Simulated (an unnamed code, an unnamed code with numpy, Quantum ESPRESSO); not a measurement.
# ZnH2 (invented, CdI2 type): band edges in two programs, part 2 of 2

Aim: do two plane-wave programs agree on the gap, masses and deformation potentials of ZnH2 (invented, CdI2 type)?

Quantum ESPRESSO 7.5 and the unnamed code; DFT PBEsol, scalar-relativistic, plane waves, GBRV ultrasoft pseudopotentials (the session's first sound run).

So far, gap on the ground-state mesh (eV): step 2 (ground state, Quantum ESPRESSO) 1.72; step 9 (bands over the whole zone, the unnamed code, PBEsol) 1.75.

### 11. Transport from the interpolated bands, the unnamed code

This step: DFT PBEsol, scalar-relativistic, plane waves, PAW (unnamed code with numpy post-processing).

This step gave:

| Property | Result |
| --- | --- |
| hole density-of-states mass at 300 K | 2.06 m_e, all valleys |
| electron density-of-states mass at 300 K | 0.682 m_e, all valleys; rough where light |
| gap used | 1.690 eV |

Mean of the diagonal. Table of Seebeck coefficient by n-type doping:

```tsv
n-type doping (cm^-3)	300 K (μV/K)	600 K (μV/K)	900 K (μV/K)
1.0e17	-638	-728	-782
1.0e18	-440	-530	-586
3.0e18	-347	-436	-491
1.0e19	-247	-334	-388
3.0e19	-	-243	-296
1.0e20	-	-152	-200
3.0e20	-	-86.7	-127
1.0e21	-25.8	-54.7	-88.4
```

Mean of the diagonal. Table of Seebeck coefficient by p-type doping:

```tsv
p-type doping (cm^-3)	300 K (μV/K)	600 K (μV/K)	900 K (μV/K)
1.0e17	787	883	942
1.0e18	589	685	747
3.0e18	494	590	652
1.0e19	391	487	549
3.0e19	299	393	455
1.0e20	202	292	353
3.0e20	125	206	263
1.0e21	66.4	126	175
```

Settings: bands on 18×18×10 points, 1863 star functions (5 a point), sums on 96×96×55; no shift of the gap.

The thermal density-of-states mass of electrons, 0.68 mₑ, agrees with 0.66 mₑ from the curvature and the valley count.

### 12. Deformation potentials, the unnamed code

Numbers from this step:

```
modulus for uniform scaling (Voigt)     : 43.1 GPa
conduction volume potential             : -4.702 eV, from the electrostatic potential at the nuclei
valence volume potential                : -2.63 eV, from the electrostatic potential at the nuclei
longitudinal constants                  : 119.8, 119.8, 17 GPa, along x, y and z of the run's Cartesian frame, ions relaxed
effective acoustic potentials           : 6.16, 3.05 eV, electrons and holes, as the scattering model takes them: the volume part, with a shear part where a uniaxial potential or b and d were obtained; below cubic symmetry the r.m.s. over the strain directions that were run, each counted once
bulk modulus                            : 14.5 GPa
volume deformation potential of the gap : -2.071 eV, dE_gap/dlnV
pressure coefficient of the gap         : -200.5 meV/GPa
```

Central differences at +-0.005; hydro per unit volume strain; mean over a degenerate set; potential at the nuclei: smooth potential under a Gaussian of 0.2 Å, mean over atoms; neither reference gives absolute potentials. Deformation, by row:

```tsv
strain	band	point	kx (Å⁻¹)	ky (Å⁻¹)	kz (Å⁻¹)	dE/d(strain), from the electrostatic potential at the nuclei (eV)	the same from the deepest semicore band (eV)	lowest branch less the mean (eV)	highest branch less the mean (eV)
hydro	conduction	K	-1.529	0	0	-4.702	-	-	-
hydro	conduction	(0,0.44,-0.42)	-1.01	0.583	0.616	-1.055	-	-	-
hydro	valence	Γ-K 0.70	-1.077	0	0	-2.63	-	-	-
xx	conduction	K	-1.529	0	0	-8.328	-	-	-
xx	conduction	(0,0.44,-0.42)	-1.01	0.583	0.616	-5.675	-	-	-
xx	conduction	(0,0.44,-0.42)	0	-1.166	0.616	3.325	-	-	-
xx	valence	Γ-K 0.70	-1.077	0	0	-6.435	-	-	-
xx	valence	Γ-K 0.70	-0.538	-0.933	0	-1.192	-	-	-
zz	conduction	K	-1.529	0	0	2.557	-	-	-
zz	conduction	(0,0.44,-0.42)	-1.01	0.583	0.616	2.419	-	-	-
zz	valence	Γ-K 0.70	-1.077	0	0	-1.952	-	-	-
```

One per cent more volume, by uniform scaling, moves the gap of 1.69 eV by -21 meV.

### 13. Zone-centre phonons and dielectric response, the unnamed code

Phonons follow from the second derivative of the energy, found here by linear response.

This step: DFT PBEsol, scalar-relativistic, plane waves, PAW (unnamed code).

Input file input.yaml:

```yaml
crystal:
  lattice:
    - [2.7388222039, 0.0, 0.0]
    - [-1.369411102, 2.3718896051, 0.0]
    - [0.0, 0.0, 4.262202434]
  atoms:
    - { symbol: Zn, position: [0.0, 0.0, 0.0] }
    - { symbol: H, position: [0.3333333333, 0.6666666667, 0.230572141] }
    - { symbol: H, position: [0.6666666667, 0.3333333333, 0.769427859] }
kpoints:
  mp_grid: { grid: [12, 12, 6] }
hamiltonian:
  xc: pbesol
scf:
  occupations: { method: fixed }
output:
  eigenvalues: true
phonons:
  method: dfpt
  dielectric: true
  rigid_motions: translations
```

The run is started by

```console
> dft run input.yaml --threads 4 --pin off --max-ram 9216MiB --backend cpu --events-out ev --progress --plain --runs-dir out
```

Elapsed: 26 s, on 4 threads of Arm Neoverse V1, shared host; peak memory 0.7 GiB.

This step gave:

```yaml
free_energy: -3311.4038 eV
vbm_k: 0.25, 0.25, 0
cbm_k: 0.3333, 0.3333, 0
point_group: -3m
```

ε∞:

```
9.20 0.00 0.00
0.00 9.20 0.00
0.00 0.00 3.95
```

ε₀ (ions relaxed, fixed cell):

```
41.43  0.00  0.00
 0.00 41.43  0.00
 0.00  0.00  4.52
```

Born charge (rows field, columns displacement) (e), principal values of the symmetric part by kind of site:

```tsv
atom	atoms with these values	low	middle	high	mean
Zn1	1	0.74	2.48	2.48	1.90
H2	2	-1.24	-1.24	-0.37	-0.95
```

In full for H2:

```
-1.24  0.00  0.00
 0.00 -1.24  0.00
 0.00  0.00 -0.37
```

The ions raise the dielectric constant from 7.45 to 29.1, as means over the axes. At Γ itself the modes leave out the LO-TO term; with it the longitudinal polar modes lie above their transverse partners.

### 14. Summary of results

```yaml
gap: 1.69 (Quantum ESPRESSO), 1.69 (unnamed code) eV
electron_conductivity_mass: 0.301 (Quantum ESPRESSO), 0.301 (unnamed code) mₑ
seebeck_n_type_1e19_cm_minus3_300_k: -247 (Quantum ESPRESSO), -247 (unnamed code) µV/K
seebeck_p_type_1e19_cm_minus3_300_k: 391 (Quantum ESPRESSO), 391 (unnamed code) µV/K
volume_deformation_potential_of_the_gap: -2.05 (Quantum ESPRESSO), -2.07 (unnamed code) eV
pressure_coefficient_of_the_gap: -198 (Quantum ESPRESSO), -200 (unnamed code) meV/GPa
bulk_modulus: 14.8 (Quantum ESPRESSO), 14.5 (unnamed code) GPa
eps_infinity: 7.42 (Quantum ESPRESSO), 7.45 (unnamed code)
static_dielectric_constant: 28.8 (Quantum ESPRESSO), 29.1 (unnamed code)
```

The gaps differ by 4 meV. Among the quantities of the table that exceed 0.2 in their units, and the masses, the largest relative difference is in the bulk modulus (2.0 %), and the median over these 9 is 0.4 %. The programs use different potentials, which explains part of the differences. The dielectric responses stand on different k-meshes in the two programs, which bears on ε∞ and the Born charges. Potentials of a single edge depend on each program's reference level, so only differences of edges are ranked here. The runs shown took CPU time: 1.8 min in the unnamed code, on shared hosts. The structure was relaxed in Quantum ESPRESSO beforehand. The strained runs behind the potentials are not shown. Semilocal functionals usually give gaps that are too small, and light masses that are too light along with them. The structure was built on a prototype and is not known to exist; its stability against other structures was not tested. Below cubic symmetry pressure strains the axes unequally, so the pressure coefficient is built from the potentials along the axes and differs from −a/B.

[Launcher and loader lines and one remark on files are left out of these logs.]

[Logs are printed without paths, hosts, clocks, repeated set-up lines and the standing remarks that a program may print on its own settings, such as how far it seeks lower states.]

[Hosts, paths, dates, database ids (printed as entryN), source tags and the programs' standing remarks are cut or masked in the printed files.]
